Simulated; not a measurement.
# Transmission past a defect: zigzag graphene nanoribbon (N = 4, H edges), divacancy of C and C, part 2 of 2

Wanted: the relaxed defect and the transmission past it, beside the channels of the perfect wire.

DFT PBE, plane waves, PAW; relaxation of a wire's period (the session's first sound run).

So far, conductance of the lead as this run defines it (G₀): step 3 (the perfect wire) 1.00.

**5. Transmission**

This step: DFT PBE, plane waves, PAW; transmission of a junction in a wire.

The cell is now read as a scatterer between two semi-infinite leads, named by two sites one period apart. The scattering states in its self-consistent potential are matched to the leads' states at each energy. One point across is taken, as for a wire in vacuum.

File input.yaml:

```yaml
crystal:
  lattice:
    - [16.24, 0.0, 0.0]
    - [0.0, 7.0, 0.0]
    - [0.0, 0.0, 22.161918264]
  atoms:
    - { symbol: H, position: [0.214140533, 0.5, 0.0] }
    - { symbol: C, position: [0.281389665, 0.5, 0.0], spin: 0.13 }
    - { symbol: C, position: [0.455769486, 0.5, 0.0] }
    - { symbol: C, position: [0.544230514, 0.5, 0.0] }
    - { symbol: C, position: [0.718610335, 0.5, 0.0], spin: 0.13 }
    - { symbol: H, position: [0.785859467, 0.5, 0.0] }
    - { symbol: C, position: [0.323314841, 0.5, 0.055555556] }
    - { symbol: C, position: [0.412337905, 0.5, 0.055555556] }
[... 75 atom lines left out ...]
    - { symbol: C, position: [0.323314841, 0.5, 0.944444444] }
    - { symbol: C, position: [0.412337905, 0.5, 0.944444444] }
    - { symbol: C, position: [0.587662095, 0.5, 0.944444444] }
    - { symbol: C, position: [0.676685159, 0.5, 0.944444444] }
magnetization:
  spin_polarized: true
kpoints:
  mp_grid: { grid: [1, 1, 4] }
scf:
  occupations: { method: fermi_dirac, width: 0.05 }
hamiltonian:
  xc: pbe
output:
  transmission:
    e_range: [-1.26, 1.26]
    de: 0.035
    kmesh: [1, 1]
    reduced_basis: true
    leads: [[78, 1]]
  dos: { projected: true, e_range: [-4, 3] }
  write_potential: true
  write_density: true
  volumetric_format: npy
  elf: true
basis:
  ecutwfc: "350 eV"
```

Run with:

```bash
$ dft run input.yaml --threads 8 --pin off --max-ram 16384MiB --backend cpu --events-out ev --progress --plain --runs-dir out
```

Elapsed: 66 min, on 8 threads of Arm Neoverse V2, shared host; peak memory 12 GiB.

This step gave:

```
energy at zero smearing                                         : -17825.2538 eV
total moment                                                    : 2.967 μB
absolute moment                                                 : 5.928 μB
transmission at the energy nearest the Fermi level, spin up     : 0
transmission at the energy nearest the Fermi level, spin down   : 0
channels at the energy nearest the Fermi level, spin up         : 0
channels at the energy nearest the Fermi level, spin down       : 0
step of the lead's Hamiltonian                                  : 135.5 meV
slowest decay in the lead at the energy nearest the Fermi level : 0.0559 Å⁻¹
conductance of the junction                                     : 0.008125 G₀
```

Transmission against energy, zero at the Fermi level:

```csv
energy (eV),spin up,spin down
-1.26,0.406,0.508
-1.16,0.291,0.443
-1.01,0.153,0.359
-0.91,0.0674,0.291
-0.77,0.00290,0.189
-0.67,0.0147,0.106
-0.53,0.136,0.0120
-0.42,0.305,0.0181
-0.32,1.27,0.346
-0.28,1.34,0.631
-0.17,0,0.316
-0.07,0,0
0.00,0,0
0.07,0.0164,0
0.10,0.425,0
0.17,0.0279,0
0.32,0.459,0.704
0.42,0.653,0.871
0.53,0.724,0.801
0.67,0.756,0.771
0.77,0.761,0.761
0.91,0.756,0.752
1.01,0.747,0.747
1.16,0.731,0.740
1.26,0.715,0.734
```

Open channels of the lead against energy, zero at the Fermi level:

```csv
energy (eV),spin up,spin down
-1.190,1,1
-1.085,1,1
-1.015,1,1
-0.910,1,1
-0.805,1,1
-0.700,1,1
-0.595,1,1
-0.490,1,1
-0.385,2,1
-0.315,2,1
-0.210,0,2
-0.105,0,0
0.000,0,0
0.105,1,0
0.210,1,0
0.315,1,1
0.385,1,1
0.490,1,1
0.595,1,1
0.700,1,1
0.805,1,1
0.910,1,1
1.015,1,1
1.085,1,1
1.190,1,1
```

Projected DOS an atom over height of the atomic layer and energy from the Fermi level.  broadened by a Gaussian of 0.15 eV, since few k-points sample the long cell.

Ten even steps from '_' (0.013 states/eV) to '@' (0.557 states/eV), each cell a mean:
```
__..______________..________________
____________________________________
__________________==________________
____..__________..@@......__________
::__::__..__--__::--..__..__::__::__
..__..__..__::__..______..__..__..__
..__..__..__::__..______..__..__..__
::__......__==..::__..__..__::__::__
..__..____..--__________..__..______
__________....______________________
__________....______________________
__..______::....__--..____..____..__
..........--::..::@@..::............
..::..::::--::::::**::--..::::::..::
::--..--::==..--..==::--::--::::..--
..::::--::--..::..--::==::::..==::--
::--::--::::....::--::==::==..==::--
::==----::::..::::--::--::++::==::==
--++--==--==--------::--::==::==--++
--++--**++%%++======::==::==--==--++
--==::==--##======++--++--++==++--++
----..::::++====++++--==::==::++::++
```
Columns: height of the atomic layer (Å) from 0 to 20.9 (not evenly spaced); rows upwards: energy from the Fermi level (eV) from -3.98 to 1.47.

Site moment by element, in μB:

```csv
element,atoms,mean,spread (r.m.s.),least,largest
H,17,0.000,0.003,-0.002,0.012
C,70,0.011,0.043,-0.032,0.292
```

The atoms farthest from the mean of their element:

```csv
atom,"x, y, z (Å)",site moment (μB)
C47,"11.07, 3.50, 11.19",0.292
C32,"4.61, 3.50, 7.41",0.056
C59,"4.57, 3.50, 14.77",0.055
C22,"4.57, 3.50, 4.92",0.054
C82,"11.67, 3.50, 19.70",-0.032
C69,"4.57, 3.50, 17.24",0.053
C49,"4.66, 3.50, 12.28",0.052
C79,"4.57, 3.50, 19.70",0.051
```

Spin density in the ca plane at fractional y = 0.500, with atoms of H and C within 0.2 Å of it.

Values in units of 1e-1 e/Å³, 13 rows by 16 columns, each cell a mean:
```
 0.0  0.0  0.0  0.0  0.0  0.0  0.0  0.0  0.0  0.0  0.0  0.0  0.0  0.0  0.0  0.0
 0.0  0.0  0.0  0.0  0.0  0.0  0.0  0.0  0.0  0.0  0.0  0.0  0.0  0.0  0.0  0.0
 0.0  0.0  0.0  0.0  0.0  0.0  0.2  0.0  0.0  0.0  0.0  0.0  0.0  0.0  0.0  0.0
 0.0  0.1  0.0  0.1  2.4  1.3  0.1  0.3 -0.1  0.0  0.0 -0.1  0.0 -0.2  0.0  0.0
 0.0  0.1  0.0  0.1  1.1  1.7  0.2  0.2  0.1  0.0  0.0  0.0  0.0  0.0  0.0  0.0
-0.1  0.1 -0.1  0.1  0.1  0.2  0.2 -0.1  0.0  0.0  0.0  0.0  0.0  0.0  0.0  0.0
 0.0  0.0  0.0  0.0  0.0  0.0  0.0  0.0  0.0  0.0  0.0  0.0  0.0  0.0  0.0  0.0
 0.1  0.0  0.2  0.0  0.0  0.1  0.0  0.1  0.0  0.0  0.0  0.0  0.1  0.0  0.1  0.0
-0.1  0.0 -0.1  0.0  0.0 -0.1  0.0 -0.1  0.0 -0.1 -0.1  0.0 -0.1  0.0 -0.1  0.0
 0.0  0.3  0.0  0.2  0.1  0.0  0.3  0.0  0.3  0.0  0.0  0.3  0.0  0.3  0.0  0.1
 0.0  0.0  0.0  0.0  0.0  0.0  0.0  0.0  0.0  0.0  0.0  0.0  0.0  0.0  0.0  0.0
 0.0  0.0  0.0  0.0  0.0  0.0  0.0  0.0  0.0  0.0  0.0  0.0  0.0  0.0  0.0  0.0
 0.0  0.0  0.0  0.0  0.0  0.0  0.0  0.0  0.0  0.0  0.0  0.0  0.0  0.0  0.0  0.0
```
Columns run along c (16.0 Å, from fractional 0.28 to 1.00 of the cell), rows up along a (16.2 Å). Atoms in or near the plane, at fractional coordinates: H at (0.34, 0.22), C at (0.33, 0.28), C at (0.33, 0.46), C at (0.33, 0.55), C at (0.35, 0.68), H at (0.37, 0.74), C at (0.39, 0.33), C at (0.39, 0.42), C at (0.38, 0.60), H at (0.45, 0.22), C at (0.44, 0.29), C at (0.44, 0.47), C at (0.44, 0.56), C at (0.50, 0.33) and more.

Valence density in the ca plane at fractional y = 0.500, with atoms of H and C within 0.2 Å of it. It is the smooth field of the valence electrons, not physical close to the nuclei.

Values in e/Å³, 13 rows by 16 columns, each cell a mean:
```
0.0 0.0 0.0 0.0 0.0 0.0 0.0 0.0 0.0 0.0 0.0 0.0 0.0 0.0 0.0 0.0
0.0 0.0 0.0 0.0 0.0 0.0 0.0 0.0 0.0 0.0 0.0 0.0 0.0 0.0 0.0 0.0
0.0 0.0 0.1 0.0 0.0 0.1 0.7 0.1 0.6 0.2 0.2 0.6 0.1 0.6 0.1 0.3
0.7 0.9 1.0 0.1 0.3 1.2 1.7 1.0 1.6 1.2 1.2 1.6 1.0 1.7 1.1 1.3
1.5 1.1 1.2 0.2 0.8 1.4 0.5 1.6 0.7 1.2 1.2 0.6 1.6 0.6 1.4 1.0
1.6 1.5 1.3 1.4 1.5 1.4 1.5 1.5 1.4 1.5 1.5 1.4 1.5 1.4 1.5 1.5
0.5 1.7 0.5 1.3 0.9 0.7 1.6 0.4 1.4 0.8 0.8 1.4 0.4 1.6 0.6 1.0
1.6 1.1 1.7 1.2 1.3 1.5 1.1 1.7 1.2 1.5 1.5 1.2 1.7 1.2 1.6 1.4
1.6 0.8 1.6 1.1 1.3 1.5 0.9 1.7 0.8 1.3 1.3 0.8 1.7 0.8 1.5 1.2
0.7 1.6 0.6 1.3 1.0 0.8 1.5 0.6 1.5 1.0 1.0 1.5 0.7 1.6 0.9 1.1
0.1 0.4 0.1 0.3 0.2 0.1 0.3 0.0 0.4 0.2 0.1 0.4 0.0 0.5 0.1 0.2
0.0 0.0 0.0 0.0 0.0 0.0 0.0 0.0 0.0 0.0 0.0 0.0 0.0 0.0 0.0 0.0
0.0 0.0 0.0 0.0 0.0 0.0 0.0 0.0 0.0 0.0 0.0 0.0 0.0 0.0 0.0 0.0
```
Columns run along c (16.0 Å, from fractional 0.28 to 1.00 of the cell), rows up along a (16.2 Å). Atoms in or near the plane, at fractional coordinates: H at (0.34, 0.22), C at (0.33, 0.28), C at (0.33, 0.46), C at (0.33, 0.55), C at (0.35, 0.68), H at (0.37, 0.74), C at (0.39, 0.33), C at (0.39, 0.42), C at (0.38, 0.60), H at (0.45, 0.22), C at (0.44, 0.29), C at (0.44, 0.47), C at (0.44, 0.56), C at (0.50, 0.33) and more.

ELF of down spins in the ca plane at fractional y = 0.500, with atoms of H and C within 0.2 Å of it. It is the smooth field of the valence electrons, not physical close to the nuclei.

Ten even steps from '0' (0.00 × 1e-1) to '9' (9.97 × 1e-1), each cell a mean:
```
00000000000000000000000000000000000000000000
00000000000000000000000000000000000000000000
00000000000000013320000120000022000012100001
10000122100000269984004886101688400278730048
10003788620000279997117999303999810599960179
10026999940001358885116998303799720489851169
55657999620002785257557426646623754652575574
24873365200133256577247658625756842774773376
87435776521268852026875113787311577620267751
34635623875672366466346436535644643653563465
47834864652575585268568438747834865872685685
12567620378731147763125666313666521366641246
24644643652474465355345546424645633554553355
36855862785683387478358648737845854873784586
56522466641257752136665224656422555642365553
56522554553464464246555324656422565642365653
36854873784685586378358648736856853884784486
34655642466662256565346546535645643564663465
01799940499981179994028999303899820599961179
01799930289970069993028999303999810599960179
00267500036510025740004774000477300168620027
00001000000000000000000110000011000001000000
00000000000000000000000000000000000000000000
00000000000000000000000000000000000000000000
```
Columns run along c (16.0 Å, from fractional 0.28 to 1.00 of the cell), rows up along a (16.2 Å). Atoms in or near the plane, at fractional coordinates: H at (0.34, 0.22), C at (0.33, 0.28), C at (0.33, 0.46), C at (0.33, 0.55), C at (0.35, 0.68), H at (0.37, 0.74), C at (0.39, 0.33), C at (0.39, 0.42), C at (0.38, 0.60), H at (0.45, 0.22), C at (0.44, 0.29), C at (0.44, 0.47), C at (0.44, 0.56), C at (0.50, 0.33) and more.

By hand: the program gives 5.5376 × 10^11 S/m² over the cell's cross-section of 113.68 Å² = 1.137 × 10^-18 m², so one cell conducts 6.295 × 10^-7 S. Divided by G0 = 2e²/h = 7.748 × 10^-5 S this is 0.00812 G0, a resistance of 1589 kΩ.

The conductance is 0.00812 G₀, with 0 spin-up and 0 spin-down channels open in the lead; the transmission at the nearest energy alone would give 0 G₀, so T(E) varies within the thermal window. The lead that this run cuts from its own cell is not the perfect wire: it conducts 0.0566 G₀ against 1.00 G₀ and steps by 136 meV, through another magnetic order, a shifted level or moved atoms, so the run fails as a measure of the defect. The lead's Hamiltonian steps by 135.5 meV, which the program calls too much for a lead. The largest term of the program's error estimate is over 1000 %, from the steps of its leads' Hamiltonians or their offsets.

**6. The same system on other settings**

This step: DFT PBE, plane waves, PAW; channels and complex bands of a perfect wire; changed: output.transmission.e_range = [-1, 1], output.transmission.de = 0.05.

System of this step: zigzag graphene nanoribbon (N = 4, H edges). The cell holds 10 atoms: 2 H and 8 C. Cell: a = 16.240 Å, b = 7.000 Å, c = 2.462 Å, α = 90.0°, β = 90.0°, γ = 90.0°. Vacuum lies along a and b. The structure's axis is c.

The atoms of the run on the perfect lead are kept and the input is varied, to see whether the result depends on it.

File input.yaml:

```yaml
crystal:
  lattice:
    - [16.24, 0.0, 0.0]
    - [0.0, 7.0, 0.0]
    - [0.0, 0.0, 2.4624353627]
  atoms:
    - { symbol: H, position: [0.214140533, 0.5, 0.0] }
    - { symbol: C, position: [0.281389665, 0.5, 0.0], spin: 0.13 }
    - { symbol: C, position: [0.455769486, 0.5, 0.0] }
    - { symbol: C, position: [0.544230514, 0.5, 0.0] }
    - { symbol: C, position: [0.718610335, 0.5, 0.0], spin: 0.13 }
    - { symbol: H, position: [0.785859467, 0.5, 0.0] }
    - { symbol: C, position: [0.323314841, 0.5, 0.5] }
    - { symbol: C, position: [0.412337905, 0.5, 0.5] }
    - { symbol: C, position: [0.587662095, 0.5, 0.5] }
    - { symbol: C, position: [0.676685159, 0.5, 0.5] }
magnetization:
  spin_polarized: true
kpoints:
  mp_grid: { grid: [1, 1, 33] }
scf:
  occupations: { method: fermi_dirac, width: 0.05 }
hamiltonian:
  xc: pbe
output:
  transmission:
    e_range: [-1, 1]
    de: 0.05
    kmesh: [1, 1]
    reduced_basis: true
    leads: [[0, 0]]
basis:
  ecutwfc: "350 eV"
```

It took 2.5 min on 8 threads; peak memory 6.2 GiB; 19 min of CPU time.

This step gave:

```yaml
energy_at_zero_smearing: -2038.6307 eV
total_moment: 0.3770 μB
absolute_moment: 0.5477 μB
channels_at_the_energy_nearest_the_fermi_level_spin_up: 1
channels_at_the_energy_nearest_the_fermi_level_spin_down: 1
```

Table of open channels of the lead by energy, zero at the Fermi level:

```csv
energy (eV),spin up,spin down
-1.000,1,1
-0.950,1,1
-0.900,1,1
-0.850,1,1
-0.800,1,1
-0.750,1,1
-0.700,1,1
-0.600,1,1
-0.550,1,1
-0.500,1,1
-0.450,1,1
-0.400,2,1
-0.350,3,1
-0.300,3,1
-0.250,1,1
-0.200,1,1
-0.150,1,1
-0.100,1,1
-0.050,1,1
0.000,1,1
0.050,1,1
0.100,1,1
0.150,1,1
0.200,1,4
0.250,1,1
0.300,1,1
0.350,1,1
0.400,1,1
0.450,1,1
0.500,1,1
0.550,1,1
0.600,1,1
0.700,1,1
0.750,1,1
0.800,1,1
0.850,1,1
0.900,1,1
0.950,1,1
1.000,1,1
```

It took 2.5 min against 5.9 min for the run it varies; the program gives no conductance for this window, step and temperature, so that result is lost.

The total moment, absolute moment, channels at the energy nearest the Fermi level, spin up and channels at the energy nearest the Fermi level, spin down stay within 0.2 % plus 0.001 of the run it varies.

**7. Summary of results**

* conductance of the perfect wire: 1.00 G₀
* conductance, divacancy of C and C: 0.00812 G₀ (on a lead unlike the perfect wire, no measure of the defect) (one error term of 1150 %, so a rough value at best)

The lead that this run cuts from its own cell is not the perfect wire: it conducts 0.0566 G₀ against 1.00 G₀ and steps by 136 meV, through another magnetic order, a shifted level or moved atoms, so the run fails as a measure of the defect. A plain interpolation of the computed T(E) gives 0.00757 G₀ for that run; the program's 0.00812 G₀ comes from its own average, which also places band edges between the computed energies. Transport is coherent and elastic here: the atoms are frozen, so scattering by vibrations plays no part. In the perfect wire the moments were started parallel, and no opposed start was run; on zigzag edges the opposed order usually lies lower and opens a gap, so this is probably not the ground state. The free region is short: held atoms still bear up to 4.1 eV/Å after a relaxation. No search over magnetic orders was made; another may lie lower. In 1 run the program finds the step of the lead's Hamiltonian too large, so longer leads may change the transmission. One term of the program's error estimate for a conductance, of a junction or of the perfect wire, exceeds 1000 % in this session. A cutoff under the files' recommended one was taken to save time; its effect on T(E) was not tested here. The second SCF at the leads' temperature was given up in a run, so its level rests on the typed smearing.

[Logs are printed without paths, hosts, clocks, repeated set-up lines and the standing remarks that a program may print on its own settings, such as how far it seeks lower states.]

[Hosts, paths, dates, database ids (printed as entryN), source tags and the programs' standing remarks are cut or masked in the printed files.]
